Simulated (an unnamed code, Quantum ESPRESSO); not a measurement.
# Band offsets of the InSb/MgTe(110) superlattice, 5 + 5 layers, a = 6.443 Å, part 2 of 7

Wanted: the band alignment of the InSb/MgTe(110) superlattice, 5 + 5 layers, a = 6.443 Å.

Quantum ESPRESSO 7.5; plane-wave DFT, LDA, GBRV ultrasoft pseudopotentials; cross-check by the unnamed code with PAW datasets.

So far. Step 3 (Self-consistent run of bulk InSb): The run needed 9 iterations to bring the estimated error under 1e-07 Ry.

## 4. Bands along a path of bulk InSb

A bands run reads the converged density and follows the path given under K_POINTS.

a.bands.in

```
&control
  prefix = 'a.bands'
  outdir = './out'
  pseudo_dir = './pseudo'
  calculation = 'bands'
/
&system
  ibrav = 0
  nat = 4
  ntyp = 2
  ecutwfc = 40
  ecutrho = 200
  occupations = 'smearing'
  smearing = 'fd'
  degauss = 0.002
  nbnd = 36
/
&electrons
  conv_thr = 1e-07
  mixing_beta = 0.5
  electron_maxstep = 120
/
ATOMIC_SPECIES
  In  114.8180  in_lda_v1.4.uspp.F.UPF
  Sb  121.7600  sb_lda_v1.4.uspp.F.UPF
CELL_PARAMETERS angstrom
  6.44300000000000 0.00000000000000 0.00000000000000
  0.00000000000000 4.55588899118492 0.00000000000000
  0.00000000000000 0.00000000000000 4.55588899118492
ATOMIC_POSITIONS crystal
  In  0.000000000000 0.000000000000 0.000000000000
  Sb  0.250000000000 0.500000000000 0.000000000000
  In  0.500000000000 0.500000000000 0.500000000000
  Sb  0.750000000000 0.000000000000 0.500000000000
K_POINTS crystal_b
6
  0.0000000000 0.0000000000 0.0000000000 20
  1.0000000000 0.0000000000 0.0000000000 1
  0.0000000000 0.0000000000 0.0000000000 20
  0.5000000000 0.0000000000 0.5000000000 1
  0.0000000000 0.0000000000 0.0000000000 20
  0.0000000000 0.5000000000 0.5000000000 1
```

On the command line:

```console
$ cp -r out/a.save out/a.bands.save
$ cp out/a.xml out/a.bands.xml
$ OMP_NUM_THREADS=1 mpirun -n 4 pw.x -nk 4 -in a.bands.in > a.bands.out
```

What it wrote:

```text
[banner, memory and clock lines left out]
Program PWSCF v.7.5 starts

          URL

     Atomic positions and unit cell read from directory:
     ./out/a.bands.save/

     Found identity + (  0.5000 -0.5000 -0.5000) symmetry
     This is a supercell, fractional translations are disabled
     Message from routine setup:
     using ibrav=0 with symmetry is DISCOURAGED, use correct ibrav instead

     G-vector sticks info

     bravais-lattice index     =            0
     lattice parameter (alat)  =      12.1755  a.u.
     unit-cell volume          =     902.4663 (a.u.)^3
     number of atoms/cell      =            4
     number of atomic types    =            2
     number of electrons       =        56.00
     number of Kohn-Sham states=           36
     kinetic-energy cutoff     =      40.0000  Ry
     charge density cutoff     =     200.0000  Ry
     Exchange-correlation=  SLA  PZ   NOGX NOGC
                           (   1   1   0   0   0   0   0)

     celldm(1)=  12.175505  celldm(2)=   0.000000  celldm(3)=   0.000000
     celldm(4)=   0.000000  celldm(5)=   0.000000  celldm(6)=   0.000000

     crystal axes: (cart. coord. in units of alat)
               a(1) = (   1.000000   0.000000   0.000000 )
               a(2) = (   0.000000   0.707107   0.000000 )
               a(3) = (   0.000000   0.000000   0.707107 )

     reciprocal axes: (cart. coord. in units 2 pi/alat)
               b(1) = (  1.000000  0.000000  0.000000 )
               b(2) = (  0.000000  1.414214  0.000000 )
               b(3) = (  0.000000  0.000000  1.414214 )

     PseudoPot. # 1 for In read from file:
     ./pseudo/in_lda_v1.4.uspp.F.UPF
     Pseudo is Ultrasoft + core correction, Zval = 13.0
     Generated by new atomic code, or converted to UPF format
     Using radial grid of  889 points,  6 beta functions with:
                l(1) =   0
                l(2) =   0
                l(3) =   1
                l(4) =   1
                l(5) =   2
                l(6) =   2
     Q(r) pseudized with  6 coefficients,  rinner =    1.400   1.400   1.400
                                                       1.400   1.400

     PseudoPot. # 2 for Sb read from file:
     ./pseudo/sb_lda_v1.4.uspp.F.UPF
     Pseudo is Ultrasoft + core correction, Zval = 15.0
     Generated by new atomic code, or converted to UPF format
     Using radial grid of  891 points,  6 beta functions with:
                l(1) =   0
                l(2) =   0
                l(3) =   1
                l(4) =   1
                l(5) =   2
                l(6) =   2
     Q(r) pseudized with  8 coefficients,  rinner =    1.350   1.350   1.350
                                                       1.350   1.350

     atomic species   valence    mass     pseudopotential
     In               13.00   114.81800     In( 1.00)
     Sb               15.00   121.76000     Sb( 1.00)

      8 Sym. Ops. (no inversion) found

   Cartesian axes

     site n.     atom                  positions (alat units)
         1        In     tau(   1) = (   0.0000000   0.0000000   0.0000000  )
         2        Sb     tau(   2) = (   0.2500000   0.3535534   0.0000000  )
         3        In     tau(   3) = (   0.5000000   0.3535534   0.3535534  )
         4        Sb     tau(   4) = (   0.7500000   0.0000000   0.3535534  )

     number of k points=    63  Fermi-Dirac smearing, width (Ry)=  0.0020
                       cart. coord. in units 2pi/alat
        k(    1) = (   0.0000000   0.0000000   0.0000000), wk =   0.0317460
        k(    2) = (   0.0500000   0.0000000   0.0000000), wk =   0.0317460
        k(    3) = (   0.1000000   0.0000000   0.0000000), wk =   0.0317460
        k(    4) = (   0.1500000   0.0000000   0.0000000), wk =   0.0317460
        k(    5) = (   0.2000000   0.0000000   0.0000000), wk =   0.0317460
        k(    6) = (   0.2500000   0.0000000   0.0000000), wk =   0.0317460
        k(    7) = (   0.3000000   0.0000000   0.0000000), wk =   0.0317460
        k(    8) = (   0.3500000   0.0000000   0.0000000), wk =   0.0317460
        k(    9) = (   0.4000000   0.0000000   0.0000000), wk =   0.0317460
        k(   10) = (   0.4500000   0.0000000   0.0000000), wk =   0.0317460
        k(   11) = (   0.5000000   0.0000000   0.0000000), wk =   0.0317460
        k(   12) = (   0.5500000   0.0000000   0.0000000), wk =   0.0317460
        k(   13) = (   0.6000000   0.0000000   0.0000000), wk =   0.0317460
        k(   14) = (   0.6500000   0.0000000   0.0000000), wk =   0.0317460
        k(   15) = (   0.7000000   0.0000000   0.0000000), wk =   0.0317460
        k(   16) = (   0.7500000   0.0000000   0.0000000), wk =   0.0317460
        k(   17) = (   0.8000000   0.0000000   0.0000000), wk =   0.0317460
        k(   18) = (   0.8500000   0.0000000   0.0000000), wk =   0.0317460
        k(   19) = (   0.9000000   0.0000000   0.0000000), wk =   0.0317460
        k(   20) = (   0.9500000   0.0000000   0.0000000), wk =   0.0317460
        k(   21) = (   1.0000000   0.0000000   0.0000000), wk =   0.0317460
        k(   22) = (   0.0000000   0.0000000   0.0000000), wk =   0.0317460
        k(   23) = (   0.0250000   0.0000000   0.0353553), wk =   0.0317460
        k(   24) = (   0.0500000   0.0000000   0.0707107), wk =   0.0317460
        k(   25) = (   0.0750000   0.0000000   0.1060660), wk =   0.0317460
        k(   26) = (   0.1000000   0.0000000   0.1414214), wk =   0.0317460
        k(   27) = (   0.1250000   0.0000000   0.1767767), wk =   0.0317460
        k(   28) = (   0.1500000   0.0000000   0.2121320), wk =   0.0317460
        k(   29) = (   0.1750000   0.0000000   0.2474874), wk =   0.0317460
        k(   30) = (   0.2000000   0.0000000   0.2828427), wk =   0.0317460
        k(   31) = (   0.2250000   0.0000000   0.3181981), wk =   0.0317460
        k(   32) = (   0.2500000   0.0000000   0.3535534), wk =   0.0317460
        k(   33) = (   0.2750000   0.0000000   0.3889087), wk =   0.0317460
        k(   34) = (   0.3000000   0.0000000   0.4242641), wk =   0.0317460
        k(   35) = (   0.3250000   0.0000000   0.4596194), wk =   0.0317460
        k(   36) = (   0.3500000   0.0000000   0.4949747), wk =   0.0317460
        k(   37) = (   0.3750000   0.0000000   0.5303301), wk =   0.0317460
        k(   38) = (   0.4000000   0.0000000   0.5656854), wk =   0.0317460
        k(   39) = (   0.4250000   0.0000000   0.6010408), wk =   0.0317460
        k(   40) = (   0.4500000   0.0000000   0.6363961), wk =   0.0317460
        k(   41) = (   0.4750000   0.0000000   0.6717514), wk =   0.0317460
        k(   42) = (   0.5000000   0.0000000   0.7071068), wk =   0.0317460
        k(   43) = (   0.0000000   0.0000000   0.0000000), wk =   0.0317460
[...]
10.2778  10.2778  12.9152  15.5263

          k = 0.0000 0.0354 0.0354 (  3861 PWs)   bands (ev):

   -21.1802 -21.1791 -21.1791 -21.1784 -21.1768 -21.1767 -21.1614 -21.1608
   -21.1598 -21.1579  -7.2898  -7.1987  -7.1978  -7.1976  -7.1486  -7.1485
    -7.1294  -7.1068  -7.1064  -7.0990  -3.5595  -1.5327   1.2935   4.9993
     5.0027   6.7718   7.3185   7.3192   7.5846   8.6214   8.6387  10.2446
    10.3175  10.3176  12.9679  15.4256

          k = 0.0000 0.0707 0.0707 (  3851 PWs)   bands (ev):

   -21.1801 -21.1791 -21.1790 -21.1784 -21.1768 -21.1767 -21.1613 -21.1608
   -21.1598 -21.1580  -7.2889  -7.2007  -7.1970  -7.1968  -7.1493  -7.1487
    -7.1285  -7.1070  -7.1064  -7.0993  -3.5359  -1.5299   1.3009   4.9476
     4.9606   6.4186   7.2325   7.2331   7.9284   8.7339   8.7527  10.1533
    10.4318  10.4319  13.1178  15.1241

          k = 0.0000 0.1061 0.1061 (  3849 PWs)   bands (ev):

   -21.1800 -21.1792 -21.1790 -21.1783 -21.1770 -21.1767 -21.1613 -21.1607
   -21.1598 -21.1580  -7.2875  -7.2039  -7.1955  -7.1953  -7.1510  -7.1494
    -7.1272  -7.1073  -7.1062  -7.0999  -3.4968  -1.5256   1.3124   4.8705
     4.8980   6.0547   7.1029   7.1036   8.2724   8.9139   8.9333  10.0228
    10.6084  10.6086  13.3450  14.6982

          k = 0.0000 0.1414 0.1414 (  3855 PWs)   bands (ev):

   -21.1798 -21.1793 -21.1789 -21.1782 -21.1771 -21.1767 -21.1612 -21.1607
   -21.1598 -21.1581  -7.2858  -7.2082  -7.1936  -7.1934  -7.1531  -7.1501
    -7.1256  -7.1080  -7.1060  -7.1006  -3.4423  -1.5201   1.3273   4.7785
     4.8236   5.6896   6.9437   6.9443   8.5988   9.1526   9.1697   9.8747
    10.8333  10.8334  13.6217  14.3132

          k = 0.0000 0.1768 0.1768 (  3865 PWs)   bands (ev):

   -21.1796 -21.1794 -21.1787 -21.1781 -21.1774 -21.1768 -21.1611 -21.1606
   -21.1598 -21.1582  -7.2838  -7.2135  -7.1912  -7.1910  -7.1556  -7.1509
    -7.1238  -7.1091  -7.1057  -7.1014  -3.3728  -1.5140   1.3442   4.6823
     4.7462   5.3261   6.7670   6.7675   8.8879   9.4411   9.4505   9.7327
    11.0939  11.0941  13.8026  13.8560

          k = 0.0000 0.2121 0.2121 (  3860 PWs)   bands (ev):

   -21.1795 -21.1794 -21.1786 -21.1779 -21.1776 -21.1768 -21.1610 -21.1606
   -21.1597 -21.1583  -7.2815  -7.2195  -7.1884  -7.1882  -7.1580  -7.1514
    -7.1218  -7.1102  -7.1053  -7.1024  -3.2887  -1.5079   1.3616   4.5910
     4.6733   4.9654   6.5820   6.5826   9.0946   9.6382   9.7638   9.7716
    11.3809  11.3811  13.3584  13.5511

          k = 0.0000 0.2475 0.2475 (  3850 PWs)   bands (ev):

   -21.1796 -21.1791 -21.1784 -21.1779 -21.1778 -21.1768 -21.1609 -21.1605
   -21.1597 -21.1584  -7.2796  -7.2260  -7.1851  -7.1849  -7.1602  -7.1520
    -7.1200  -7.1116  -7.1046  -7.1035  -3.1906  -1.5023   1.3776   4.5121
     4.6084   4.6108   6.3956   6.3962   9.1408   9.6594  10.0962  10.1375
    11.6872  11.6874  12.8598  13.1156

          k = 0.0000 0.2828 0.2828 (  3858 PWs)   bands (ev):

   -21.1797 -21.1788 -21.1783 -21.1782 -21.1776 -21.1768 -21.1608 -21.1605
   -21.1596 -21.1585  -7.2780  -7.2330  -7.1814  -7.1813  -7.1622  -7.1524
    -7.1185  -7.1131  -7.1047  -7.1040  -3.0791  -1.4979   1.3907   4.2561
     4.4515   4.5632   6.2127   6.2133   9.0609   9.7477  10.4260  10.5328
    12.0076  12.0078  12.3687  12.7109

          k = 0.0000 0.3182 0.3182 (  3848 PWs)   bands (ev):

   -21.1799 -21.1786 -21.1784 -21.1781 -21.1774 -21.1768 -21.1607 -21.1605
   -21.1595 -21.1586  -7.2768  -7.2401  -7.1777  -7.1775  -7.1632  -7.1526
    -7.1173  -7.1150  -7.1055  -7.1034  -2.9550  -1.4950   1.3992   3.9095
     4.4134   4.5335   6.0367   6.0373   8.9476   9.8003  10.7059  10.9495
    11.8945  12.3384  12.3386  12.3857

          k = 0.0000 0.3536 0.3536 (  3836 PWs)   bands (ev):

   -21.1800 -21.1789 -21.1781 -21.1779 -21.1772 -21.1768 -21.1606 -21.1605
   -21.1594 -21.1587  -7.2765  -7.2473  -7.1736  -7.1734  -7.1636  -7.1527
    -7.1168  -7.1165  -7.1060  -7.1027  -2.8195  -1.4940   1.4022   3.5697
     4.4004   4.5234   5.8704   5.8710   8.8346   9.7857  10.8289  11.2914
    11.5332  12.2475  12.6768  12.6770

          k = 0.0000 0.3889 0.3889 (  3856 PWs)   bands (ev):

   -21.1801 -21.1792 -21.1778 -21.1777 -21.1771 -21.1768 -21.1605 -21.1605
   -21.1593 -21.1587  -7.2768  -7.2546  -7.1698  -7.1696  -7.1632  -7.1526
    -7.1185  -7.1172  -7.1056  -7.1025  -2.6738  -1.4950   1.3993   3.2382
     4.4133   4.5335   5.7157   5.7162   8.7321   9.7100  10.7058  10.9496
    11.8943  12.3857  13.0203  13.0205

          k = 0.0000 0.4243 0.4243 (  3878 PWs)   bands (ev):

   -21.1803 -21.1795 -21.1775 -21.1775 -21.1769 -21.1768 -21.1606 -21.1605
   -21.1592 -21.1588  -7.2781  -7.2613  -7.1660  -7.1658  -7.1621  -7.1524
    -7.1207  -7.1184  -7.1049  -7.1019  -2.5198  -1.4979   1.3908   2.9170
     4.4514   4.5632   5.5741   5.5746   8.6440   9.5918  10.4260  10.5330
    12.3686  12.7110  13.3669  13.3671

          k = 0.0000 0.4596 0.4596 (  3862 PWs)   bands (ev):

   -21.1804 -21.1798 -21.1774 -21.1772 -21.1768 -21.1767 -21.1606 -21.1605
   -21.1590 -21.1588  -7.2797  -7.2675  -7.1622  -7.1620  -7.1601  -7.1520
    -7.1224  -7.1198  -7.1038  -7.1014  -2.3599  -1.5023   1.3778   2.6087
     4.5119   4.6108   5.4468   5.4473   8.5725   9.4502  10.0962  10.1377
    12.8596  13.1157  13.7144  13.7146

          k = 0.0000 0.4950 0.4950 (  3860 PWs)   bands (ev):

   -21.1805 -21.1801 -21.1772 -21.1769 -21.1768 -21.1766 -21.1606 -21.1605
   -21.1589 -21.1588  -7.2816  -7.2733  -7.1587  -7.1585  -7.1578  -7.1514
    -7.1241  -7.1216  -7.1027  -7.1009  -2.1971  -1.5079   1.3617   2.3167
     4.5907   4.6733   5.3348   5.3354   8.5187   9.2996   9.7638   9.7718
    13.3582  13.5512  14.0599  14.0601

          k = 0.0000 0.5303 0.5303 (  3880 PWs)   bands (ev):

   -21.1806 -21.1803 -21.1771 -21.1768 -21.1767 -21.1764 -21.1607 -21.1606
   -21.1588 -21.1587  -7.2839  -7.2782  -7.1559  -7.1557  -7.1554  -7.1509
    -7.1256  -7.1235  -7.1017  -7.1005  -2.0359  -1.5141   1.3444   2.0455
     4.6820   4.7462   5.2389   5.2395   8.4832   9.1505   9.4412   9.4505
    13.8558  13.9937  14.3991  14.3993

          k = 0.0000 0.5657 0.5657 (  3866 PWs)   bands (ev):

   -21.1807 -21.1805 -21.1770 -21.1767 -21.1765 -21.1763 -21.1607 -21.1606
   -21.1587 -21.1587  -7.2860  -7.2824  -7.1530  -7.1530  -7.1528  -7.1501
    -7.1270  -7.1253  -7.1009  -7.0999  -1.8824  -1.5202   1.3275   1.8016
     4.7782   4.8236   5.1597   5.1602   8.4665   9.0093   9.1527   9.1698
    14.3398  14.4251  14.7251  14.7253

          k = 0.0000 0.6010 0.6010 (  3860 PWs)   bands (ev):

   -21.1808 -21.1807 -21.1769 -21.1767 -21.1763 -21.1762 -21.1607 -21.1607
   -21.1587 -21.1586  -7.2877  -7.2857  -7.1509  -7.1508  -7.1505  -7.1493
    -7.1280  -7.1269  -7.1002  -7.0996  -1.7447  -1.5257   1.3126   1.5933
     4.8700   4.8980   5.0976   5.0981   8.4689   8.8806   8.9141   8.9334
    14.7893  14.8262  15.0260  15.0261

          k = 0.0000 0.6364 0.6364 (  3850 PWs)   bands (ev):

   -21.1809 -21.1808 -21.1768 -21.1767 -21.1762 -21.1761 -21.1607 -21.1607
   -21.1586 -21.1586  -7.2890  -7.2882  -7.1492  -7.1491  -7.1489  -7.1487
    -7.1287  -7.1282  -7.0996  -7.0994  -1.6332  -1.5300   1.3011   1.4313
     4.9471   4.9607   5.0530   5.0535   8.4904   8.7341   8.7528   8.7671
    15.1699  15.1719  15.2815  15.2817

          k = 0.0000 0.6718 0.6718 (  3888 PWs)   bands (ev):

   -21.1809 -21.1809 -21.1768 -21.1767 -21.1761 -21.1761 -21.1607 -21.1607
   -21.1586 -21.1586  -7.2900  -7.2898  -7.1485  -7.1485  -7.1484  -7.1483
    -7.1292  -7.1291  -7.0994  -7.0993  -1.5596  -1.5328   1.2937   1.3273
     4.9989   5.0028   5.0261   5.0267   8.5311   8.6216   8.6389   8.6706
    15.4254  15.4319  15.4604  15.4605

          k = 0.0000 0.7071 0.7071 (  3928 PWs)   bands (ev):

   -21.1809 -21.1809 -21.1767 -21.1767 -21.1761 -21.1761 -21.1607 -21.1607
   -21.1586 -21.1586  -7.2905  -7.2905  -7.1484  -7.1484  -7.1483  -7.1482
    -7.1296  -7.1296  -7.0995  -7.0994  -1.5337  -1.5337   1.2912   1.2913
     5.0172   5.0172   5.0177   5.0177   8.5832   8.5832   8.5998   8.5998
    15.5260  15.5260  15.5261  15.5262

     XML data file, pseudopotentials, collected wavefunctions

```

Read from the output:

* valence top, on the run's zero: 7.350 eV
* conduction bottom, on the run's zero: 7.350 eV

Band numbers count within the set of bands kept for display; the cell holds two formula units, so the X point along 001 folds onto the zone centre. The electronic bands at the labelled points (eV, zero at the Fermi level; # counts the bands kept):

```
  point     #3     #4     #5     #6     #7    #8    #9   #10
      L  -1.07  -1.07  -1.07  -1.07   0.40  0.40  3.78  3.78
halfway  -2.78  -1.82  -0.64  -0.64   0.74  1.66  3.62  3.66
      Γ  -2.36  -0.37  -0.03  -0.03  -0.03  1.21  1.22  2.90
halfway  -2.97  -2.85  -1.50  -1.50   1.46  2.41  3.45  3.92
      X  -2.36  -2.36  -2.36  -2.36   1.21  1.21  1.23  1.23
```

By band count these two levels touch or overlap: there is no gap, and they are no band edges.

## 5. Electrostatic potential of bulk InSb

plot_num = 11 writes the bare and Hartree potential, whose mean serves as the common reference.

a.pot.in

```
&inputpp
  prefix = 'a'
  outdir = './out'
  filplot = 'a.pot.dat'
  plot_num = 11
/
```

On the command line:

```console
$ OMP_NUM_THREADS=1 mpirun -n 4 pp.x -in a.pot.in > a.pot.out
```

What it wrote:

```text
[banner, memory and clock lines left out]
Program POST-PROC v.7.5 starts

          URL

     ./out/a.save/

     IMPORTANT: XC functional enforced from input :
     Exchange-correlation= PZ
                           (   1   1   0   0   0   0   0)
     Any further DFT definition will be discarded
     Please, verify this is what you really want

     Calling punch_plot, plot_num =  11
     Writing data to file  a.pot.dat
     Message from routine chdens:
     namelist plot not found or invalid, exiting
```

Electrostatic potential energy of an electron; zero at the Fermi level. Table of potential energy, planar mean by z:

z (Å), potential energy, planar mean (eV) and a bar from the least value:
```
     0.00      -9.10 
     0.11      -8.85 #
     0.23      -8.13 ###
     0.34      -7.03 ######
     0.46      -5.66 ##########
     0.57      -4.12 ###############
     0.68      -2.57 ####################
     0.80      -1.17 ########################
     0.91      -0.09 ###########################
     1.03       0.58 #############################
     1.25       0.58 #############################
     1.37      -0.09 ###########################
     1.48      -1.17 ########################
     1.59      -2.57 ####################
     1.71      -4.12 ###############
     1.82      -5.66 ##########
     1.94      -7.03 ######
     2.05      -8.13 ###
     2.16      -8.85 #
     2.28      -9.10 
     2.39      -8.85 #
     2.51      -8.13 ###
     2.62      -7.03 ######
     2.73      -5.66 ##########
     2.85      -4.12 ###############
     2.96      -2.57 ####################
     3.08      -1.17 ########################
     3.19      -0.09 ###########################
     3.42       0.81 ##############################
     3.53       0.58 #############################
     3.64      -0.09 ###########################
     3.76      -1.17 ########################
     3.87      -2.57 ####################
     3.99      -4.12 ###############
     4.10      -5.66 ##########
     4.21      -7.03 ######
     4.33      -8.13 ###
     4.44      -8.85 #
```

## 6. Planar and running averages of bulk InSb

average.x takes the planar mean and smooths it over a window of one repeat.

a.avg.in

```
1
a.pot.dat
1.0
40
3
8.6093824475
```

On the command line:

```console
$ OMP_NUM_THREADS=1 average.x < a.avg.in > a.avg.out
```

What it wrote:

```text
[banner, memory and clock lines left out]
Program AVERAGE v.7.5 starts

          URL

     Reading header from file  a.pot.dat
     Reading data from file  a.pot.dat
     Output written to file avg.dat

[...]
```

Numbers from this step:

- average.x's running mean over the crystal, on the run's own zero: 3.256 eV
- mean potential by an exact Fourier window over the crystal, on the run's own zero: 3.256 eV

Electrostatic potential energy of an electron; zero at the Fermi level; window 4.5559 Å. The potential energy, running mean stays at -4.12 eV for z from 0 to 4.44 Å.

[end of part 2 of 7]

[Logs are printed without paths, hosts, clocks, repeated set-up lines and the standing remarks that a program may print on its own settings, such as how far it seeks lower states.]

[Hosts, paths, dates, database ids (printed as entryN), source tags and the programs' standing remarks are cut or masked in the printed files.]

[Maps of the electrostatic potential energy from the unnamed code leave out the sawtooth potential of an applied field or a dipole correction, so their vacuum need not be flat; planar profiles and work functions include it.]
